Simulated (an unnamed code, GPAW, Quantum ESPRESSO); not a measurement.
# Cd6SeS5 (S on 83 % of the Se sites, one arrangement): spectral function in the small cell's zone, part 2 of 7

Aim: the bands of Cd6SeS5 (S on 83 % of the Se sites, one arrangement) unfolded onto the small cell's zone, to see what the second element does to them. Spin–orbit coupling is left out of the bands unless a step names it.

unnamed code, Quantum ESPRESSO 7.5 and GPAW 26.7.0; DFT, LDA, plane-wave PAW, default files, scalar-relativistic (the session's first sound run).

So far: The starting structure; Effective bands.

The structure was built from a prototype and need not be the compound's stable phase.

### Step 2. Effective bands (continued)

Shapes are the site's partial DOS without matrix elements, which overweights lines from ligand s bands. The intensity by emission energy less the core level's binding energy, zero at the Fermi level; read off at these points; 7 of 10 lines; values in % of the unpolarised maximum:

```csv
emission energy less the core level's binding energy (eV),S K-beta,"S K-beta, E along x","S K-beta, E along y","S K-beta, E along z","S L2,3",Se K-beta valence,"Se K-beta valence, E along x"
-14.50,0.507,0.508,0.508,0.507,5.87,2.20,2.19
-14.00,0.578,0.578,0.578,0.577,9.38,2.44,2.44
-13.50,0.674,0.675,0.675,0.673,17.1,2.74,2.74
-13.00,0.810,0.810,0.810,0.808,35.5,3.09,3.09
-12.50,0.970,0.972,0.972,0.968,70.9,3.49,3.49
-12.00,1.11,1.11,1.11,1.10,99.4,3.94,3.94
-11.50,1.21,1.21,1.21,1.20,76.8,4.46,4.45
-11.00,1.35,1.35,1.35,1.35,37.3,5.11,5.10
-10.50,1.62,1.62,1.62,1.62,17.3,5.97,5.95
-10.00,2.09,2.09,2.09,2.09,9.60,7.15,7.13
-9.50,2.99,2.99,2.99,2.99,6.24,8.77,8.75
-9.00,4.87,4.87,4.87,4.86,4.73,10.9,10.9
-8.50,8.43,8.44,8.44,8.42,4.64,13.4,13.4
-8.00,11.8,11.8,11.8,11.8,6.46,15.6,15.6
-7.50,11.0,11.0,11.0,11.0,8.85,17.3,17.3
-7.00,8.36,8.36,8.36,8.36,7.51,18.9,18.9
-6.50,7.43,7.43,7.43,7.43,3.89,21.5,21.5
-6.00,9.19,9.19,9.19,9.17,2.13,26.1,26.1
-5.50,15.2,15.2,15.2,15.2,1.78,33.4,33.4
-5.00,28.6,28.6,28.6,28.5,2.58,43.4,43.3
-4.50,46.6,46.6,46.6,46.6,5.01,54.5,54.4
-4.00,56.6,56.5,56.5,56.6,7.11,64.3,64.3
-3.50,56.9,56.9,56.9,56.9,6.31,72.4,72.4
-3.00,63.4,63.4,63.4,63.3,4.55,80.2,80.2
-2.50,78.3,78.4,78.4,78.3,3.11,88.5,88.4
-2.00,93.2,93.2,93.2,93.1,2.13,95.8,95.7
-1.50,99.8,99.9,99.9,99.8,1.55,99.8,99.7
-1.42,100.0,100,100,99.9,1.47,100.0,99.9
-1.00,95.5,95.5,95.5,95.5,1.15,97.7,97.7
-0.50,75.4,75.2,75.2,75.7,0.808,87.2,87.2
0.00,42.2,41.9,41.9,42.4,0.477,69.4,69.5
0.50,17.9,17.7,17.7,17.9,0.320,50.4,50.4
1.00,8.66,8.62,8.62,8.68,0.273,35.4,35.4
```

Sums over each group's atoms; left-over states aren't shared out by site. Site centres, by row:

```csv
group,element,shell,occupied states,centre of occupied part (eV),centre up to the window's top (eV)
Cd1,Cd,5s,1.613,-5.655,-1.033
Cd1,Cd,4d,19.96,-7.703,-7.69
Cd2,Cd,5s,3.236,-5.625,-1.008
Cd2,Cd,4d,39.92,-7.673,-7.661
S7,S,3s,3.824,-11.21,-10.67
S7,S,3p,10.22,-2.549,-1.952
S8,S,3s,3.826,-11.19,-10.66
S8,S,3p,10.22,-2.538,-1.956
Se9,Se,4s,1.926,-11.62,-11.15
Se9,Se,4p,5.044,-2.397,-1.767
S11,S,3s,1.912,-11.21,-10.67
S11,S,3p,5.111,-2.541,-1.947
```

Window up to 5.8 eV. Shell moments, by row:

```
element  shell  occupied states an atom  centre of occupied part (eV)  rms width of occupied part (eV)  centre up to the window's top (eV)  rms width up to the window's top (eV)
     Cd     5s                    0.808                        -5.635                            3.501                              -1.016                                  4.859
     Cd    5p*                   0.1965                        -2.589                            2.266                               3.734                                  2.585
     Cd     4d                     9.98                        -7.683                            1.017                               -7.67                                  1.081
      S     3s                    1.912                         -11.2                            2.283                              -10.66                                    3.5
      S     3p                     5.11                        -2.543                             1.86                              -1.953                                  2.487
     Se     4s                    1.926                        -11.62                             2.18                              -11.15                                  3.331
     Se     4p                    5.044                        -2.397                            1.911                              -1.767                                  2.526
```

Recipe: projected DOS times atomic cross section and asymmetry factor (linear light, 54.7° from the polarisation), occupied states only, Fermi edge at 300 K, a Lorentzian width of 0.05 eV growing by 0.08 eV per eV of binding energy, and a resolution of 0.15 eV. Curves are cut 10 eV under the photon energy, above any shell that the free atom's threshold puts out of reach, or at the lower edge of the window: 10.8 eV at 21.2 eV, 14.7 eV at 100 eV, 14.7 eV at 1486.7 eV and 14.7 eV at 9251.7 eV. A star in tables and legends marks shells that hold the states left over by the projection (1.1 % of the filled ones), a stand-in for orbitals that the files don't project on. Matrix elements of the solid and inelastic losses aren't modelled, nor non-dipole terms, which matter above 3 keV.

Share of each shell in the spectrum's area (%), by photon energy:

```
shell  21.2 eV  100 eV  1486.7 eV  9251.7 eV
Cd 5s      0.0     1.0        1.0        8.2
Cd 4d     59.8    52.1       86.8       62.1
 S 3s      0.0    11.2        5.3       15.8
 S 3p     29.1    33.1        3.7        2.1
Se 4s      0.0     1.3        1.2        7.5
Se 4p     10.9     1.4        2.0        4.0
```

Cross sections used, in Mb an electron:

```csv
shell,21.2 eV,100 eV,1486.7 eV,9251.7 eV
Cd 5s,0.0084,0.020,3.6e-4,1.0e-5
Cd 4d,0.96,0.086,0.0026,6.4e-6
S 3s,-,0.12,9.8e-4,1.0e-5
S 3p,1.1,0.13,2.5e-4,5.0e-7
Se 4s,-,0.065,0.0011,2.4e-5
Se 4p,2.0,0.027,6.9e-4,4.9e-6
```

States with weight above 0.08 nearest the zero at Γ of the zone, within the window kept, -8.1 to 4.0 eV (levels that the program groups as degenerate share a row):

| E (eV) | weight, total |
| --- | --- |
| -7.82 | 0.85 |
| -7.81 | 0.87 |
| -7.81 | 0.88 |
| -7.81 | 0.79 |
| -7.80 | 0.13 |
| -1.07 | 0.26 |
| -0.89 | 0.97 |
| -0.88 | 0.97 |
| -0.82 | 0.73 |
| 0.31 | 0.99 |

States with weight above 0.08 nearest the zero at X of the zone, within the window kept, -8.1 to 4.0 eV (levels that the program groups as degenerate share a row):

```csv
E (eV),"weight, total"
-7.96,0.81
-7.95,0.09
-7.71,0.93
-7.56,0.92
-7.55,0.92
-6.93,0.94
-4.37,0.97
-2.28,0.98
-2.27,0.98
-0.28,0.98
```

States with weight above 0.08 nearest the zero at U of the zone, within the window kept, -8.1 to 4.0 eV (levels that the program groups as degenerate share a row):

| E (eV) | weight, total |
| --- | --- |
| -7.87 | 0.21 |
| -7.70 | 0.42 |
| -7.68 | 0.48 |
| -7.59 | 0.12 |
| -7.59 | 0.76 |
| -7.19 | 0.92 |
| -3.76 | 0.93 |
| -3.72 | 0.91 |
| -1.56 | 0.97 |
| 1.64 | 0.98 |

States with weight above 0.08 nearest the zero at K of the zone, within the window kept, -8.1 to 4.0 eV (levels that the program groups as degenerate share a row):

| E (eV) | weight, total |
| --- | --- |
| -7.88 | 0.90 |
| -7.69 | 0.92 |
| -7.65 | 0.09 |
| -7.58 | 0.85 |
| -7.21 | 0.64 |
| -7.17 | 0.31 |
| -3.78 | 0.98 |
| -3.73 | 0.98 |
| -1.57 | 0.97 |
| 1.63 | 0.98 |

The largest force component on a free atom is 0.029 eV/Å, so the atoms are at rest for these settings too. At the Fermi level the DOS is 0.57 states/eV a cell, a small value.

### Step 3. Quantum ESPRESSO: self-consistent run

This step: DFT, LDA, plane waves, ultrasoft GBRV pseudopotentials, scalar-relativistic (Quantum ESPRESSO 7.5).

The main run's cell is run in Quantum ESPRESSO, with other potentials, to see which digits hang on the program.

scf.in reads:

```
&control
  calculation = 'scf'
  prefix = 'pes'
  outdir = './tmp'
  pseudo_dir = './pp'
  tprnfor = .true.
  tstress = .true.
/
&system
  ibrav = 0
  nat = 12
  ntyp = 3
  ecutwfc = 40.0
  ecutrho = 200.0
  occupations = 'smearing'
  nbnd = 68
  smearing = 'fd'
  degauss = 0.00367
/
&electrons
  conv_thr = 7.2e-08
  mixing_beta = 0.5
  electron_maxstep = 120
/
ATOMIC_SPECIES
Cd 112.4140 cd_lda_v1.uspp.F.UPF
S 32.0600 s_lda_v1.4.uspp.F.UPF
Se 78.9710 se_lda_v1.uspp.F.UPF
CELL_PARAMETERS angstrom
 2.768333250 -2.768333250 -5.536666500
 2.768333250 5.536666500 2.768333250
 2.768333250 -2.768333250 5.536666500
ATOMIC_POSITIONS crystal
Cd 0.658375906 0.333333333 0.002177655
Cd 0.490018059 -0.008946600 0.497358827
Cd 0.832297993 0.675613267 0.497358827
Cd 0.001035341 -0.008946600 0.002641173
Cd 0.343315274 0.675613267 0.002641173
Cd 0.174957428 0.333333333 0.497822345
S 0.749763082 -0.000473836 0.250000000
S 0.583018901 0.666037803 0.750000000
Se 0.916666667 0.333333333 0.750000000
S 0.083570251 0.667140503 0.250000000
S 0.416666667 0.333333333 0.250000000
S 0.250314432 0.000628864 0.750000000
K_POINTS automatic
6 6 6 0 0 0
```

Command:

```bash
OMP_NUM_THREADS=1 mpirun -n 8 pw.x -nk 8 -in scf.in > scf.out
```

Numbers of over 12 decimals in the logs are rounded to 6 here.

The log of the run:

```text
Program PWSCF v.7.5 starts

     This program is part of the open-source Quantum ESPRESSO suite
     for quantum simulation of materials; please cite
         "P. Giannozzi et al., J. Phys.:Condens. Matter 21 395502 (2009);
         "P. Giannozzi et al., J. Phys.:Condens. Matter 29 465901 (2017);
         "P. Giannozzi et al., J. Chem. Phys. 152 154105 (2020);
          URL
     in publications or presentations arising from this work. More details at

     Parallel version (MPI & OpenMP), running on       8 processor cores
     Number of MPI processes:                 8
     Threads/MPI process:                     1

     MPI processes distributed on     1 nodes
     131042 MiB available memory on the printing compute node when the environment starts

     Current dimensions of program PWSCF are:
     Max number of different atomic species (ntypx) = 10
     Max number of k-points (npk) =  40000
     Max angular momentum in pseudopotentials (lmaxx) =  4
     Message from routine setup:
     using ibrav=0 with symmetry is DISCOURAGED, use correct ibrav instead

     K-points division:     npool     =       8
     Subspace diagonalization in iterative solution of the eigenvalue problem:
     a serial algorithm will be used

     G-vector sticks info
     --------------------
     sticks:   dense  smooth     PW     G-vecs:    dense   smooth      PW
     Sum        2245    1813    511                81917    58799    9017

     Using Slab Decomposition

     bravais-lattice index     =            0
     lattice parameter (alat)  =      12.8142  a.u.
     unit-cell volume          =    1718.0387 (a.u.)^3
     number of atoms/cell      =           12
     number of atomic types    =            3
     number of electrons       =       108.00
     number of Kohn-Sham states=           68
     kinetic-energy cutoff     =      40.0000  Ry
     charge density cutoff     =     200.0000  Ry
     scf convergence threshold =      7.2E-08
     mixing beta               =       0.5000
     number of iterations used =            8  plain     mixing
     Exchange-correlation= SLA  PZ   NOGX NOGC
                           (   1   1   0   0   0   0   0)

     celldm(1)=  12.814240  celldm(2)=   0.000000  celldm(3)=   0.000000
     celldm(4)=   0.000000  celldm(5)=   0.000000  celldm(6)=   0.000000

     crystal axes: (cart. coord. in units of alat)
               a(1) = (   0.408248  -0.408248  -0.816497 )
               a(2) = (   0.408248   0.816497   0.408248 )
               a(3) = (   0.408248  -0.408248   0.816497 )

     reciprocal axes: (cart. coord. in units 2 pi/alat)
               b(1) = (  1.020621 -0.204124 -0.612372 )
               b(2) = (  0.816497  0.816497  0.000000 )
               b(3) = (  0.612372 -0.612372  0.612372 )

     PseudoPot. # 1 for Cd read from file:
     ./pp/cd_lda_v1.uspp.F.UPF
     Pseudo is Ultrasoft + core correction, Zval = 12.0
     Generated by new atomic code, or converted to UPF format
     Using radial grid of  889 points,  6 beta functions with:
                l(1) =   0
                l(2) =   0
                l(3) =   1
                l(4) =   1
                l(5) =   2
                l(6) =   2
     Q(r) pseudized with  6 coefficients,  rinner =    1.000   1.000   1.000
                                                       1.000   1.000

     PseudoPot. # 2 for S  read from file:
     ./pp/s_lda_v1.4.uspp.F.UPF
     Pseudo is Ultrasoft + core correction, Zval =  6.0
     Generated by new atomic code, or converted to UPF format
     Using radial grid of  907 points,  6 beta functions with:
                l(1) =   0
                l(2) =   0
                l(3) =   1
                l(4) =   1
                l(5) =   2
                l(6) =   2
     Q(r) pseudized with  8 coefficients,  rinner =    1.300   1.300   1.300
                                                       1.300   1.300

     PseudoPot. # 3 for Se read from file:
     ./pp/se_lda_v1.uspp.F.UPF
     Pseudo is Ultrasoft + core correction, Zval =  6.0
     Generated by new atomic code, or converted to UPF format
     Using radial grid of  877 points,  6 beta functions with:
                l(1) =   0
                l(2) =   0
                l(3) =   1
                l(4) =   1
                l(5) =   2
                l(6) =   2
     Q(r) pseudized with  8 coefficients,  rinner =    1.300   1.300   1.300
                                                       1.300   1.300

     atomic species   valence    mass     pseudopotential
     Cd               12.00   112.41400     Cd( 1.00)
     S                 6.00    32.06000     S ( 1.00)
     Se                6.00    78.97100     Se( 1.00)

      4 Sym. Ops., with inversion, found ( 3 have fractional translation)

   Cartesian axes

     site n.     atom                  positions (alat units)
         1        Cd     tau(   1) = (   0.4057526   0.0024957  -0.3997009  )
         2        Cd     tau(   2) = (   0.3994425  -0.4103998   0.0023413  )
         3        Cd     tau(   3) = (   0.8186481   0.0088058   0.0023413  )
         4        Cd     tau(   4) = (  -0.0021515  -0.0088058  -0.0023413  )
         5        Cd     tau(   5) = (   0.4170541   0.4103998  -0.0023413  )
         6        Cd     tau(   6) = (   0.4107440  -0.0024957   0.3997009  )
         7        S      tau(   7) = (   0.4079581  -0.4085385  -0.4082483  )
         8        S      tau(   8) = (   0.8161115  -0.0003851   0.4082483  )
         9        Se     tau(   9) = (   0.8164966  -0.4082483  -0.0000000  )
        10        S      tau(  10) = (   0.4085385   0.4085385   0.4082483  )
        11        S      tau(  11) = (   0.4082483  -0.0000000  -0.0000000  )
        12        S      tau(  12) = (   0.4086334  -0.4078632   0.4082483  )

     number of k points=    68  Fermi-Dirac smearing, width (Ry)=  0.0037
                       cart. coord. in units 2pi/alat
        k(    1) = (   0.0000000   0.0000000   0.0000000), wk =   0.0092593
        k(    2) = (   0.1020621  -0.1020621   0.1020621), wk =   0.0185185
        k(    3) = (   0.2041241  -0.2041241   0.2041241), wk =   0.0185185
        k(    4) = (  -0.3061862   0.3061862  -0.3061862), wk =   0.0092593
        k(    5) = (   0.1360828   0.1360828   0.0000000), wk =   0.0185185
        k(    6) = (   0.2381448   0.0340207   0.1020621), wk =   0.0370370
        k(    7) = (   0.3402069  -0.0680414   0.2041241), wk =   0.0370370
        k(    8) = (  -0.1701035   0.4422690  -0.3061862), wk =   0.0185185
        k(    9) = (   0.2721655   0.2721655   0.0000000), wk =   0.0185185
[...]
k = 0.3742-0.2381 0.1021 (  7330 PWs)   bands (ev):

[...]
k =-0.1361 0.2722-0.4082 (  7334 PWs)   bands (ev):

[...]
k =-0.0340 0.1701-0.3062 (  7335 PWs)   bands (ev):

[...]
k = 0.0680 0.0680-0.2041 (  7326 PWs)   bands (ev):

[...]
k = 0.3062 0.1021-0.1021 (  7336 PWs)   bands (ev):

[...]
k = 0.4082-0.0000 0.0000 (  7339 PWs)   bands (ev):

[...]
k = 0.5103-0.1021 0.1021 (  7340 PWs)   bands (ev):

[...]
k =-0.0000 0.4082-0.4082 (  7337 PWs)   bands (ev):

[...]
k = 0.1021 0.3062-0.3062 (  7338 PWs)   bands (ev):

[...]
k = 0.2041 0.2041-0.2041 (  7332 PWs)   bands (ev):

[...]
k = 0.4423 0.2381-0.1021 (  7328 PWs)   bands (ev):

[...]
k = 0.5443 0.1361 0.0000 (  7348 PWs)   bands (ev):

[...]
k = 0.6464 0.0340 0.1021 (  7362 PWs)   bands (ev):

[...]
k = 0.1361 0.5443-0.4082 (  7357 PWs)   bands (ev):

[...]
k = 0.2381 0.4423-0.3062 (  7343 PWs)   bands (ev):

[...]
k = 0.3402 0.3402-0.2041 (  7327 PWs)   bands (ev):

[...]
k = 0.3402-0.0680-0.2041 (  7339 PWs)   bands (ev):

[...]
k = 0.4423-0.1701-0.1021 (  7348 PWs)   bands (ev):

[...]
k = 0.5443-0.2722-0.0000 (  7338 PWs)   bands (ev):

[...]
k = 0.0340 0.2381-0.5103 (  7336 PWs)   bands (ev):

[...]
k = 0.1361 0.1361-0.4082 (  7335 PWs)   bands (ev):

[...]
k = 0.2381 0.0340-0.3062 (  7336 PWs)   bands (ev):

[...]
k = 0.4763 0.0680-0.2041 (  7339 PWs)   bands (ev):

[...]
k = 0.5784-0.0340-0.1021 (  7343 PWs)   bands (ev):

[...]
k = 0.6804-0.1361-0.0000 (  7352 PWs)   bands (ev):

[...]
k = 0.1701 0.3742-0.5103 (  7344 PWs)   bands (ev):

[...]
k = 0.2722 0.2722-0.4082 (  7341 PWs)   bands (ev):

[...]
k = 0.3742 0.1701-0.3062 (  7346 PWs)   bands (ev):

[...]
k = 0.6124 0.2041-0.2041 (  7350 PWs)   bands (ev):

[...]
k = 0.7144 0.1021-0.1021 (  7366 PWs)   bands (ev):

[...]
k = 0.8165-0.0000 0.0000 (  7331 PWs)   bands (ev):

[...]
k = 0.3062 0.5103-0.5103 (  7360 PWs)   bands (ev):

[...]
k = 0.4082 0.4082-0.4082 (  7354 PWs)   bands (ev):

[...]
k = 0.5103 0.3062-0.3062 (  7351 PWs)   bands (ev):

[...]
k = 0.2041-0.2041-0.2041 (  7313 PWs)   bands (ev):

[...]
k = 0.3062-0.3062-0.1021 (  7347 PWs)   bands (ev):

[...]
k = 0.4082-0.4082-0.0000 (  7354 PWs)   bands (ev):

[...]
k =-0.1021 0.1021-0.5103 (  7340 PWs)   bands (ev):

[...]
k = 0.0000 0.0000-0.4082 (  7341 PWs)   bands (ev):

[...]
k = 0.1021-0.1021-0.3062 (  7327 PWs)   bands (ev):

[...]
k =-0.5103 0.1021 0.3062 (  7348 PWs)   bands (ev):

[...]
k =-0.4082-0.0000 0.4082 (  7337 PWs)   bands (ev):

[...]
k =-0.3062-0.1021 0.5103 (  7340 PWs)   bands (ev):

[...]
13.3803  13.4774  13.5943  14.3338

          k =-0.8165 0.4082 0.0000 (  7356 PWs)   bands (ev):

[...]
13.4046  13.4595  13.4773  13.9103

          k =-0.3742 0.2381 0.3062 (  7339 PWs)   bands (ev):

[...]
13.5964  13.9008  14.3189  14.5619

          k =-0.2722 0.1361 0.4082 (  7348 PWs)   bands (ev):

[...]
13.8706  13.9678  14.2959  14.3657

          k =-0.1701 0.0340 0.5103 (  7343 PWs)   bands (ev):

[...]
13.6512  13.6623  13.8930  14.4559

          k =-0.6804 0.5443 0.0000 (  7341 PWs)   bands (ev):

[...]
13.5656  13.7026  13.9500  14.2925

          k =-0.5784 0.4423 0.1021 (  7356 PWs)   bands (ev):

[...]
13.7323  13.9064  14.0212  14.0590

          k =-0.4763 0.3402 0.2041 (  7343 PWs)   bands (ev):

    -4.6781  -4.4729  -4.3400  -4.2591  -4.1694  -4.1230  -0.2748  -0.2640
    -0.2515  -0.2216  -0.2168  -0.1978  -0.1686  -0.1545  -0.1474  -0.1404
    -0.1188  -0.1090  -0.0994  -0.0962  -0.0901  -0.0521   0.0177   0.0452
     0.0601   0.0851   0.0903   0.1090   0.1285   0.1491   0.1514   0.1886
     0.1898   0.1980   0.5380   0.6099   3.2340   3.6847   3.7290   3.7590
     3.7801   3.8781   4.3248   4.3687   5.7433   5.7784   5.8902   6.1278
     6.2329   6.4936   6.6339   7.0839   7.3588   7.4787   9.2851   9.7483
    10.1862  11.0982  11.2486  11.5401  12.3629  12.6763  13.1728  13.7221
    13.8044  13.9735  14.3140  14.4210

     the Fermi energy is     7.7390 ev

!    total energy              =    -851.17729052 Ry
     estimated scf accuracy    <       0.00000003 Ry
     smearing contrib. (-TS)   =      -0.00059347 Ry
     internal energy E=F+TS    =    -851.17669705 Ry

     The total energy is F=E-TS. E is the sum of the following terms:
     one-electron contribution =    -141.98378909 Ry
     hartree contribution      =     158.83486975 Ry
     xc contribution           =    -305.14327537 Ry
     ewald contribution        =    -562.88450234 Ry

     convergence has been achieved in   9 iterations

     negative rho (up, down):  1.150E-01 0.000E+00

     Forces acting on atoms (cartesian axes, Ry/au):

     atom    1 type  1   force =     0.00037386   -0.00037386    0.00029043
     atom    2 type  1   force =    -0.00000520    0.00089488   -0.00064712
     atom    3 type  1   force =    -0.00089488    0.00000520   -0.00064712
     atom    4 type  1   force =     0.00089488   -0.00000520    0.00064712
     atom    5 type  1   force =     0.00000520   -0.00089488    0.00064712
     atom    6 type  1   force =    -0.00037386    0.00037386   -0.00029043
     atom    7 type  2   force =    -0.00094116   -0.00094116   -0.00000000
     atom    8 type  2   force =    -0.00059920   -0.00059920   -0.00000000
     atom    9 type  3   force =     0.00000000    0.00000000    0.00000000
     atom   10 type  2   force =     0.00094116    0.00094116    0.00000000
     atom   11 type  2   force =     0.00000000    0.00000000    0.00000000
     atom   12 type  2   force =     0.00059920    0.00059920    0.00000000

     Total force =     0.003254     Total SCF correction =     0.000446
     SCF correction compared to forces is large: reduce conv_thr to get better values

     Computing stress (Cartesian axis) and pressure

     negative rho (up, down):  1.150E-01 0.000E+00
          total   stress  (Ry/bohr**3)                   (kbar)     P=      -62.81
  -0.00042705   0.00000121  -0.00000085          -62.82        0.18       -0.12
   0.00000121  -0.00042705   0.00000085            0.18      -62.82        0.12
  -0.00000085   0.00000085  -0.00042678           -0.12        0.12      -62.78

     XML data file, charge density, pseudopotentials, collected wavefunctions

     Called by init_run:

     Called by electrons:

     Called by c_bands:

     Called by *egterg:

     Called by h_psi:

     General routines

     Parallel routines

=------------------------------------------------------------------------------=
   JOB DONE.
=------------------------------------------------------------------------------=
```

Numbers from this step:

```
free energy  : -11580.8570 eV
Fermi energy : 7.739 eV
pressure     : -6.281 GPa
```

The run ends at a pressure of -6.28 GPa, with forces up to 0.034 eV/Å.

[end of part 2 of 7]

[Logs are printed without paths, hosts, clocks, repeated set-up lines and the standing remarks that a program may print on its own settings, such as how far it seeks lower states.]

[Hosts, paths, dates, database ids (printed as entryN), source tags and the programs' standing remarks are cut or masked in the printed files.]

[Maps of the electrostatic potential energy from the unnamed code leave out the sawtooth potential of an applied field or a dipole correction, so their vacuum need not be flat; work functions include it.]
